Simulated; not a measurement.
**linear Au chain: one bond drawn out**

How fast does the current decay across a gap in a linear Au chain?

Program: an electronic-structure code. Level of theory: DFT PBEsol, plane waves, PAW; relaxation of a chain's period, in the first sound run; inputs show where later runs differ. Results are calculated unless marked as measured.

## Step 1: Set-up

The cell holds 1 atom: 1 Au. Cell: a = 7.500 Å, b = 7.500 Å, c = 2.530 Å, α = 90.0°, β = 90.0°, γ = 90.0°. Vacuum lies along a and b. The structure's axis is c.

## Step 2: Relaxation of atoms and period

Band widths follow the bond lengths, so the chain is relaxed first. The atoms and the third cell vector are free; the box across stays fixed as vacuum. Moments are seeded so that a magnetic state can form if it lies lower. A Fermi-Dirac smearing is set since the result may be a metal. The pressure printed is a third of the stress's trace over the whole box, vacuum included; only the stress along the axis is relaxed.

The input, input.yaml:

```yaml
crystal:
  lattice:
    - [7.5, 0.0, 0.0]
    - [0.0, 7.5, 0.0]
    - [0.0, 0.0, 2.5296]
  atoms:
    - { symbol: Au, position: [0.5, 0.5, 0.0], spin: 0.5 }
magnetization:
  spin_polarized: true
kpoints:
  mp_grid: { grid: [1, 1, 32] }
scf:
  occupations: { method: fermi_dirac, width: 0.05 }
hamiltonian:
  xc: pbesol
relax:
  cell: { fix: [a, b, alpha, beta, gamma] }
  max_steps: 60
```

Started as:

```sh
dft run input.yaml --threads 4 --pin off --max-ram 8192MiB --backend cpu --events-out ev --progress --plain --runs-dir out
```

Numbers of over 12 decimals in the logs are rounded to 6 here.

Log:

```text
Engine: dft, x86_64-unknown-linux-gnu
Pseudopotentials: kind: paw
Pseudopotential: Au, paw, valence charge 19, recommended cutoff 420 eV (normal), Au.paw
Functional definition: PBEsol
  exchange = pbesol_x
  correlation = pbesol_c
Crystal: 1 atoms, lattice volume = 142.290 Å³
Basis set: ecut = 420 eV, 2777 PW (Γ), exchange–correlation on 108×108×36 points (8 copies of the dense FFT grid, shifted against one another)
Bands: 14, of which v1, the nominal top of the filled ones, is band 10 counted from 1 (9 counted from 0)
Symmetry: 16 space group operations
Space group: P4/mmm (ITA 123), of the structure as read, at distance tolerance 5.2e-5 Å
Magnetic group: BNS 123.339 (UNI 999), of the structure as read, at distance tolerance 5.2e-5 Å
k-points: 17 of 32
Non-local potential: Au, projectors of the file, l = 0: 3, l = 1: 2, l = 2: 2, l = 3: 1
PAW form: soft (Blöchl's): semilocal exchange-correlation on the pseudo side does not see the compensation charge
PAW frozen core: Au, regenerated for the run's functional, and the local potential with it (the file was generated under x = pbe(κ = 0.804, μ = 0.219515), c = pbe(β = 0.066725))
PAW one-centre angular grid: Au, 590 points (default); XC on 64 Gauss nodes
Initial density: superposition of atomic densities (neutral atoms: chi_scale 0, normalization atom)
Starting moments: Σ|m| = 0.5 μB on 1 of 1 site
Initial wavefunctions: pseudopotential atomic-orbital guess
Functional: x = pbesol(κ = 0.804, μ = 0.123457), c = pbesol(β = 0.046)
SCF iter   1: F=—  HF=-13005.324633 eV  |F-HF|=—  |Δ(HF+E_count)|=         —  Δρ=1.55e-2 (↑1.55e-2 ↓9.74e-3)  dr2=7.59e-1  dr2_m=5.53e-2  M=0.254 μB ∫|m|=0.258 μB  β_m=0.30  ethr=3.10e-3  ⟨swp⟩=5.6  Hψ=2503  notcnv=0
preconditioner: auto → LDOS  [metal: Δε(μ)=0.013 eV  Ē_g=8.029 eV  σ=0.050 eV  W_gap=0.07  n_scr=20 (ndim 8)  ℏωp=10.3 eV  f_vac=0.721  D(μ)=1.65/eV (n_scr^D=8)]
spin=Collinear: LDOS preconditioning applied to the charge; magnetization (m = ρ↑ − ρ↓) channel mixes plain (no charge-response kernel on spin).
SCF iter   2: F=—  HF=-13005.203317 eV  |F-HF|=—  |Δ(HF+E_count)|=   1.21e-1  Δρ=9.48e-3 (↑9.48e-3 ↓5.70e-3)  dr2=2.00e-1  dr2_m=3.62e-2  M=0.189 μB ∫|m|=0.201 μB  β_m=0.30  ethr=3.10e-3  ⟨swp⟩=2.0  Hψ=885  notcnv=0  defer=9
preconditioner: auto → Resta (q_TF=auto, 1.951 Å⁻¹)  ε∞=2.6  [insulator: Δε(μ)=0.152 eV  Ē_g=8.230 eV  σ=0.050 eV  W_gap=0.64  n_scr=20 (ndim 8)  ℏωp=10.3 eV  f_vac=0.726  D(μ)=1.19/eV (n_scr^D=8)  ε∞_Penn≈2.6  vacuum switching on, ρ_ref=4.9e-3 e/Å³]
spin=Collinear: Resta preconditioning applied to the charge; magnetization (m = ρ↑ − ρ↓) channel mixes plain (no charge-response kernel on spin).
SCF iter   3: F=—  HF=-13005.159280 eV  |F-HF|=—  |Δ(HF+E_count)|=   4.40e-2  Δρ=4.90e-3 (↑4.37e-3 ↓4.90e-3)  dr2=1.06e-2  dr2_m=2.40e-2  M=0.164 μB ∫|m|=0.167 μB  β_m=0.30  ethr=1.06e-3  ⟨swp⟩=2.2  Hψ=780  notcnv=0  defer=9
SCF iter   4: F=—  HF=-13005.172703 eV  |F-HF|=—  |Δ(HF+E_count)|=   1.34e-2  Δρ=4.45e-3 (↑3.16e-3 ↓4.45e-3)  dr2=8.04e-3  dr2_m=1.70e-2  M=0.134 μB ∫|m|=0.134 μB  β_m=0.30  ethr=5.56e-5  ⟨swp⟩=2.9  Hψ=1052  notcnv=0  defer=9
SCF iter   5: F=—  HF=-13005.172660 eV  |F-HF|=—  |Δ(HF+E_count)|=   4.30e-5  Δρ=2.52e-3 (↑2.52e-3 ↓2.41e-3)  dr2=1.64e-4  dr2_m=7.85e-3  M=0.138 μB ∫|m|=0.139 μB  β_m=0.30  ethr=4.23e-5  ⟨swp⟩=2.4  Hψ=738  notcnv=0  defer=10
SCF iter   6: F=—  HF=-13005.173752 eV  |F-HF|=—  |Δ(HF+E_count)|=   1.09e-3  Δρ=1.99e-3 (↑1.85e-3 ↓1.99e-3)  dr2=6.00e-5  dr2_m=4.79e-3  M=0.127 μB ∫|m|=0.128 μB  β_m=0.30  ethr=8.65e-7  ⟨swp⟩=2.0  Hψ=780  notcnv=0  defer=10
SCF iter   7: F=—  HF=-13005.174344 eV  |F-HF|=—  |Δ(HF+E_count)|=   5.92e-4  Δρ=1.51e-3 (↑1.47e-3 ↓1.51e-3)  dr2=7.29e-6  dr2_m=2.88e-3  M=0.120 μB ∫|m|=0.121 μB  β_m=0.30  ethr=3.16e-7  ⟨swp⟩=1.5  Hψ=568  notcnv=0  defer=10
Mixer restart at iter 7: flushing history
spin-set hold released at iteration 7 (site moments contracting): the magnetisation degrees of freedom join the quasi-Newton model from the next iteration; the mixer history was flushed
SCF iter   8: F=—  HF=-13005.174718 eV  |F-HF|=—  |Δ(HF+E_count)|=   3.74e-4  Δρ=1.21e-3 (↑1.16e-3 ↓1.21e-3)  dr2=7.71e-6  dr2_m=1.84e-3  M=0.112 μB ∫|m|=0.113 μB  β_m=0.57  ethr=3.84e-8  ⟨swp⟩=2.0  Hψ=637  notcnv=0  defer=10
SCF iter   9: F=—  HF=-13005.175507 eV  |F-HF|=—  |Δ(HF+E_count)|=   7.88e-4  Δρ=4.11e-4 (↑4.11e-4 ↓3.63e-4)  dr2=6.96e-6  dr2_m=1.95e-4  M=0.079 μB ∫|m|=0.080 μB  β_m=0.82  ethr=3.84e-8  ⟨swp⟩=2.5  Hψ=989  notcnv=0  defer=10
[...]
SCF iter  14: F=—  HF=-13005.175834 eV  |F-HF|=—  |Δ(HF+E_count)|=   6.47e-7  Δρ=1.12e-6 (↑4.98e-7 ↓1.12e-6)  dr2=3.33e-9  dr2_m=3.53e-10  M=-0.000 μB ∫|m|=0.000 μB  β_m=0.97  ethr=5.26e-10  ⟨swp⟩=3.0  Hψ=1891  notcnv=0
SCF iter  15: F=—  HF=-13005.175834 eV  |F-HF|=—  |Δ(HF+E_count)|=  6.37e-11  Δρ=6.43e-7 (↑6.43e-7 ↓2.68e-7)  dr2=2.80e-10  dr2_m=2.40e-10  M=-0.000 μB ∫|m|=0.000 μB  β_m=0.98  ethr=1.75e-11  ⟨swp⟩=3.0  Hψ=1120  notcnv=0
SCF iter  16: F=-13005.175834 eV  HF=-13005.175834 eV  |F-HF|=0.00e0  |Δ(HF+E_count)|=  7.24e-10  Δρ=3.17e-8 (↑2.56e-8 ↓3.17e-8)  dr2=2.10e-12  dr2_m=6.19e-13  M=-0.000 μB ∫|m|=0.000 μB  ethr=1.47e-12  ⟨swp⟩=2.9  Hψ=1075  notcnv=0
WARN: the starting moments were not kept: the SCF closed with an absolute magnetisation of 4.9e-6 μB, where they sum to 0.5 μB in size (1 site). That is at most 0.1 of that sum. Measured as dr2_m measures the in/out step, that magnetisation stands 1.0e-11 eV from none, at or under the dr2_threshold of 1.0e-7 eV: it is no larger than a step whose dr2_m would equal this threshold. The system may hold no moment; this SC [...]
SCF 1 converged in 16 iterations: F = -13005.175834 eV  dr2 = 2.10e-12
  greatest PAW one-centre occupation: 1.001 electrons in one spin orbital (limit 2), on the Au atom at site 0 (counted from 0), in its partial waves of l = 0
relax step   1: F+E_penalty+E_count = -13005.17583405 eV  Δ(F+E_penalty+E_count) = +0.000e0 eV  max|allowed force component| = 0.000e0 eV/Å  Δτ_max = 0.0000 Å  P = -0.071 GPa  Ω = 142.290 Å³  fix = [a, b, alpha, beta, gamma]  reactions: a -0.081, b -0.081 GPa  (16 SCF iters, dr2 threshold 1.00e-7 eV, accepted)
Initial density: handed on by an earlier stage of this run
Starting moments: Σ|m| = 0.5 μB on 1 of 1 site; this step starts from the density that it was given
Initial wavefunctions: pseudopotential atomic-orbital guess (no wavefunctions were taken with the density)
iter 1 solved again at ethr=4.88e-7 eV; its pass at ethr=3.10e-3 eV (dr2=9.27e-5 eV) is discarded
SCF iter   1: F=—  HF=-13005.175834 eV  |F-HF|=—  |Δ(HF+E_count)|=         —  Δρ=5.10e-7 (↑4.96e-7 ↓5.10e-7)  dr2=1.44e-9  dr2_m=6.28e-13  M=-0.000 μB ∫|m|=0.000 μB  β_m=0.30  ethr=4.88e-7  ⟨swp⟩=3.1  Hψ=3940  notcnv=0
eigensolver tolerance schedule: the retry pair's looser diagonalisation over-reported the residual by 64309.89 of it (diagonalisation noise at an unbounded share of the residual, at the tolerance the schedule requests for it); recorded, not acted on — ethr = c·dr2/N_el stays at c = 1.0e-1
preconditioner: auto → Resta (q_TF=auto, 1.951 Å⁻¹)  ε∞=2.4  [insulator: Δε(μ)=0.433 eV  Ē_g=8.674 eV  σ=0.050 eV  W_gap=0.52  n_scr=20 (ndim 8)  ℏωp=10.3 eV  f_vac=0.728  D(μ)=2.35/eV (n_scr^D=12)  ε∞_Penn≈2.4  vacuum switching on, ρ_ref=5.5e-3 e/Å³]
spin=Collinear: Resta preconditioning applied to the charge; magnetization (m = ρ↑ − ρ↓) channel mixes plain (no charge-response kernel on spin).
SCF iter   2: F=—  HF=-13005.175834 eV  |F-HF|=—  |Δ(HF+E_count)|=   4.16e-7  Δρ=4.09e-7 (↑4.03e-7 ↓4.09e-7)  dr2=1.02e-9  dr2_m=4.02e-13  M=-0.000 μB ∫|m|=0.000 μB  β_m=0.23  ethr=7.58e-12  ⟨swp⟩=3.4  Hψ=1028  notcnv=0
SCF iter   3: F=—  HF=-13005.175834 eV  |F-HF|=—  |Δ(HF+E_count)|=  1.56e-10  Δρ=2.09e-7 (↑2.02e-7 ↓2.09e-7)  dr2=2.52e-10  dr2_m=3.68e-13  M=-0.000 μB ∫|m|=0.000 μB  β_m=0.28  ethr=5.35e-12  ⟨swp⟩=1.0  Hψ=476  notcnv=0
SCF iter   4: F=—  HF=-13005.175834 eV  |F-HF|=—  |Δ(HF+E_count)|=  4.18e-11  Δρ=9.48e-8 (↑8.60e-8 ↓9.48e-8)  dr2=4.59e-11  dr2_m=2.96e-13  M=-0.000 μB ∫|m|=0.000 μB  β_m=0.64  ethr=1.33e-12  ⟨swp⟩=1.2  Hψ=514  notcnv=0
SCF iter   5: F=—  HF=-13005.175834 eV  |F-HF|=—  |Δ(HF+E_count)|=  1.27e-11  Δρ=7.09e-8 (↑6.00e-8 ↓7.09e-8)  dr2=2.40e-11  dr2_m=1.77e-13  M=-0.000 μB ∫|m|=0.000 μB  β_m=0.82  ethr=1.00e-12  ⟨swp⟩=1.0  Hψ=476  notcnv=0
SCF iter   6: F=-13005.175834 eV  HF=-13005.175834 eV  |F-HF|=3.64e-12  |Δ(HF+E_count)|=  1.82e-12  Δρ=3.09e-8 (↑1.85e-8 ↓3.09e-8)  dr2=3.22e-12  dr2_m=1.03e-13  M=-0.000 μB ∫|m|=0.000 μB  ethr=1.00e-12  ⟨swp⟩=4.0  Hψ=1876  notcnv=0
the starting moments were not kept: the SCF closed with an absolute magnetisation of 2.8e-6 μB, where they sum to 0.5 μB in size (1 site). That is at most 0.1 of that sum. Measured as dr2_m measures the in/out step, that magnetisation stands 5.0e-12 eV from none, at or under the dr2_threshold of 1.0e-11 eV: it is no larger than a step whose dr2_m would equal this threshold.
SCF 2 converged in 6 iterations: F = -13005.175834 eV  dr2 = 3.22e-12
relax step   2: F+E_penalty+E_count = -13005.17583405 eV  Δ(F+E_penalty+E_count) = +1.564e-10 eV  max|allowed force component| = 0.000e0 eV/Å  Δτ_max = 0.0000 Å  P = -0.071 GPa  Ω = 142.290 Å³  fix = [a, b, alpha, beta, gamma]  reactions: a -0.081, b -0.081 GPa  stress off target by 4.90e-2 GPa on what of the cell is left free  SCF on the basis re-selected at this cell (its energy is not comparable with the rows above)  (6 SCF iters)
basis re-selected at this cell: Δ(F+E_penalty+E_count) = +1.564e-10 eV, ΔP = +0.000 GPa vs the last step (what re-selecting the basis moved, of the pressure what is left beyond the Pulay correction that the steps carried, after the strain that the cell walked since its last selection, with what the two solves' SCF thresholds leave and, on support functions, any second-order correction that the steps lacked; it is no  [...]
SCF converged after 6 iterations
Magnetization: -0.0000 μB (9.5000 up, 9.5000 down)
Absolute magnetization: 0.0000 μB (∫|ρ↑−ρ↓|, with the PAW one-centre terms)
Spin contamination: 0.0000 ħ² per cell (⟨S²⟩ above its minimum at these occupations)
Per-site moments (μB) at R_I (Å): [(-2.5547916106940206e-6, 1.04346)]
Free energy (F): -13005.175834 eV
Harris-Foulkes:  -13005.175834 eV  (|F-HF|=3.64e-12)
Internal energy: -13005.157770 eV  (E = F + TS)
E sigma→0 (E₀):  -13005.166802 eV
Entropy (-TS):   -0.018064 eV (-18.064 meV/atom)
Fermi energy:    -3.473071 eV
--- Per-component energies (eV) ---
  E_band       = -617.604016
  E_kinetic    = 605.902957
  E_local      = -5736.839513  (includes V_loc(G=0)·N_el)
  E_nonlocal   = 78.465465
  E_hartree    = 2536.203341
  E_xc         = -224.238911
  E_vxc        = -271.287467  (∫ρ·V_xc dr)
  E_paw        = -9567.045082  (= ΣΔE_a)
  E_vpaw       = -366.253662  (= ΣTr[D̂ρ^β])
  E_aug_tail   = 0.001399  (compensation charges beyond the density's cutoff)
  E_ewald      = -697.916906
  E_core_change = 0.309479  (= ΣΔE_core)
  E_smearing   = -0.018064  (= −TS)
  E_closure    = 0.000000  (closes the sum)
  Σ components = -13005.175834   (vs F -13005.175834, Δ=0.00e0)
--- Forces (eV/Å), atoms counted from 1 ---
  atom   1  Au     0.00000000     0.00000000     0.00000000
  max |Σ_I F_I| component: 4.04e-28 eV/Å
--- Stress (GPa, compression-positive) ---
       -0.081467       0.000000       0.000000
        0.000000      -0.081467       0.000000
        0.000000       0.000000      -0.049006
  P = ⅓ Tr σ = -0.0706 GPa (-0.706 kbar)
--- Relaxed structure (1 steps of the walk, 1 accepted, 1 SCFs on fresh bases) ---
  F+E_penalty+E_count = -13005.17583405 eV   max|allowed force component| = 0.000e0 eV/Å   (the final SCF, on the basis selected at the relaxed cell)
  cell:  # Å, volume = 142.2900 Å³
    - [7.5, 0.0, 0.0]
    - [0.0, 7.5, 0.0]
    - [0.0, 0.0, 2.5296]
  atoms:
    - { symbol: Au, position: [0.5, 0.5, 0.0] }
```

Wall time 2.3 s (4 threads of Intel Xeon Platinum 8375C at 2.90GHz (Ice Lake), shared host); peak memory 0.47 GiB.

Little changed from the start: no atom moved by 0.005 Å and no cell edge by 0.1 %.

This step gave:

| Property | Result |
| --- | --- |
| energy at zero smearing | -13005.1668 eV |
| cell length along the wire | 2.530 Å |

The cell's length comes to 2.530 Å with no moment.

## Step 3: Bands of the perfect wire

This step: DFT PBEsol, plane waves, PAW; channels and complex bands of a perfect chain.

At the relaxed period the Bloch states of the perfect chain are found at each energy: those that move forward count the open channels, and those that decay describe how a disturbance dies away inside the wire itself. An energy step of 0.035 eV is under the 0.039 eV that the program asks for its thermal average at 300 K.

input.yaml, the sections that differ from step 2:

```yaml
crystal:
  lattice:
    - [7.5, 0.0, 0.0]
    - [0.0, 7.5, 0.0]
    - [0.0, 0.0, 2.5296]
  atoms:
    - { symbol: Au, position: [0.5, 0.5, 0.0] }
output:
  transmission:
    e_range: [-2, 2]
    de: 0.035
    kmesh: [1, 1]
    reduced_basis: true
    leads: [[0, 0]]
# kpoints, scf, hamiltonian: as in step 2
# magnetization: removed
# relax: removed
```

Log:

```text
[...]
Crystal: 1 atoms, lattice volume = 142.290 Å³
Basis set: ecut = 420 eV, 2777 PW (Γ)
Bands: 14, of which v1, the nominal top of the filled ones, is band 10 counted from 1 (9 counted from 0)
Symmetry: 16 space group operations
[...]
k-points: 17 of 32
[...]
SCF iter   1: F=—  HF=-13005.174721 eV  |F-HF|=—  |Δ(HF+E_count)|=         —  Δρ=1.94e-3  dr2=4.18e-3  ethr=1.77e-3  ⟨swp⟩=5.8  Hψ=1356  notcnv=0
[...]
SCF iter   6: F=-13005.175891 eV  HF=-13005.175891 eV  |F-HF|=1.03e-8  |Δ(HF+E_count)|=   5.37e-9  Δρ=1.91e-6  dr2=3.04e-9  ethr=5.26e-10  ⟨swp⟩=4.5  Hψ=920  notcnv=0
SCF 1 converged in 6 iterations: F = -13005.175891 eV  dr2 = 3.04e-9
[...]
transmission: 4 of 24 steps passed
transmission: 8 of 24 steps passed
[...]
transmission: 24 of 24 steps passed
SCF converged after 6 iterations
Free energy (F): -13005.175891 eV
[...]
Internal energy: -13005.157827 eV  (E = F + TS)
E sigma→0 (E₀):  -13005.166859 eV
Entropy (-TS):   -0.018064 eV (-18.064 meV/atom)
Fermi energy:    -3.473259 eV
[...]
--- Band table (eV; the first three rows and the last of 17) ---
  k-point 0: bands = [... 6 lower, -5.0404, -4.7022, -3.4808, -3.4808, 0.7851, 0.7851, 2.6201, 4.0436]
  k-point 1: bands = [... 6 lower, -5.0347, -4.6884, -3.5311, -3.5311, 0.8357, 0.8357, 2.6421, 4.0653]
  k-point 2: bands = [... 6 lower, -5.0178, -4.6470, -3.6738, -3.6738, 0.9809, 0.9809, 2.7079, 4.1306]
  k-point 16: bands = [... 6 lower, -4.4115, -4.4108, -3.6402, 1.3381, 3.5753, 6.5555, 6.5555, 8.2641]
--- Transmission ---
  basis      : 497 plane waves across, 4 finite elements along
  points     : 1, standing for a mesh of 1 x 1
  filling    : by the input's occupations and mesh, since the crystals that have channels conduct as metals do. If one of these is a semiconductor, that mesh has misplaced its level
  energies   : 115 from -2.000000 to 1.990000 eV about the Fermi level, 0.035000 eV apart; the leads are filled to 0.000000 eV, and channels, transmission and decay are at -0.005000 eV
  crystal 0  : Au1, at the sites [0, 0], period 2.5296 Å: whole cells are its period
    offset         : up to 0.0000 Å between an atom of the period and one for which it stands
    filled         : 17.2 meV over the level at which it is neutral
    channels       : 1.000000e0 a spin
    conductance    : 2.5522e14 S/m² at 300 K; may be off by some 0.1 % by where its bands' edges are placed, 17.8 % from the distance to neutral
```

Elapsed: 6.5 s, on 4 threads; peak memory 0.51 GiB.

Reading the cycles: dr2 is the Hartree energy of the density residual (eV), the measure of convergence; HF is the Harris–Foulkes estimate of the energy, which meets the free energy F at convergence.

This step gave:

```
energy at zero smearing                                  : -13005.1669 eV
channels at the energy nearest the Fermi level, one spin : 1
conductance of the lead as this run defines it           : 1.853 G₀
band gap                                                 : 0 eV
```

Open channels of the lead, one spin against energy, zero at the Fermi level:

energy (eV), open channels of the lead, one spin and a bar from the least value:
```
   -2.000       3.00 ############
   -1.895       3.00 ############
   -1.790       3.00 ############
   -1.685       3.00 ############
   -1.615       3.00 ############
   -1.510       5.00 ########################
   -1.405       5.00 ########################
   -1.300       5.00 ########################
   -1.195       6.00 ##############################
   -1.090       6.00 ##############################
   -0.985       6.00 ##############################
   -0.915       4.00 ##################
   -0.810       4.00 ##################
   -0.705       4.00 ##################
   -0.600       4.00 ##################
   -0.495       4.00 ##################
   -0.390       4.00 ##################
   -0.285       4.00 ##################
   -0.215       4.00 ##################
   -0.110       3.00 ############
   -0.005       1.00 
    0.100       1.00 
    0.205       1.00 
    0.310       1.00 
    0.415       1.00 
    0.485       1.00 
    0.590       1.00 
    0.695       1.00 
    0.800       1.00 
    0.905       1.00 
    1.010       1.00 
    1.115       1.00 
    1.185       1.00 
    1.290       1.00 
    1.395       1.00 
    1.500       1.00 
    1.605       1.00 
    1.710       1.00 
    1.815       1.00 
    1.885       1.00
```

The slowest values at each energy, most degenerate partners merged, listed up to 1.5 1/Å. Table of Im kz of the slowest decaying states by energy, zero at the Fermi level:

```
energy (eV)  decay 1 (Å⁻¹)  decay 2 (Å⁻¹)  decay 3 (Å⁻¹)  decay 4 (Å⁻¹)
     -2.000          0.568          0.621          0.624           1.49
     -1.790          0.460          0.464          0.488           1.47
     -1.615          0.215          0.222          0.406           1.45
     -1.405          0.276           1.43           1.45              -
     -1.195           1.41           1.43              -              -
     -0.985           1.39           1.41              -              -
     -0.810          0.332          0.333           1.37           1.40
     -0.600          0.514          0.514           1.35           1.38
     -0.390          0.626          0.626           1.33           1.36
     -0.215          0.696          0.696           1.31           1.34
     -0.005         0.0180          0.197          0.763          0.763
      0.205          0.154          0.299          0.818          0.818
      0.415          0.210          0.373          0.863          0.863
      0.590          0.244          0.423          0.896          0.896
      0.800          0.275          0.473          0.931          0.931
      1.010          0.298          0.515          0.961          0.961
      1.185          0.314          0.545          0.984          0.984
      1.395          0.328          0.578           1.01           1.01
      1.605          0.338          0.606           1.03           1.03
      1.815          0.345          0.630           1.05           1.05
```

By hand: the program gives 2.5522 × 10^14 S/m² over the cell's cross-section of 56.25 Å² = 5.625 × 10^-19 m², so one cell conducts 1.436 × 10^-4 S. Divided by G0 = 2e²/h = 7.748 × 10^-5 S this is 1.85 G0, a resistance of 6.97 kΩ.

At the computed energy nearest the Fermi level there are 1 channel a spin, and the thermal average gives 1.85 G₀.

(Part 1 of 4 ends here.)

[Logs are printed without paths, hosts, clocks, repeated set-up lines and the standing remarks that a program may print on its own settings, such as how far it seeks lower states.]

[Hosts, paths, dates, database ids (printed as entryN), source tags and the programs' standing remarks are cut or masked in the printed files.]
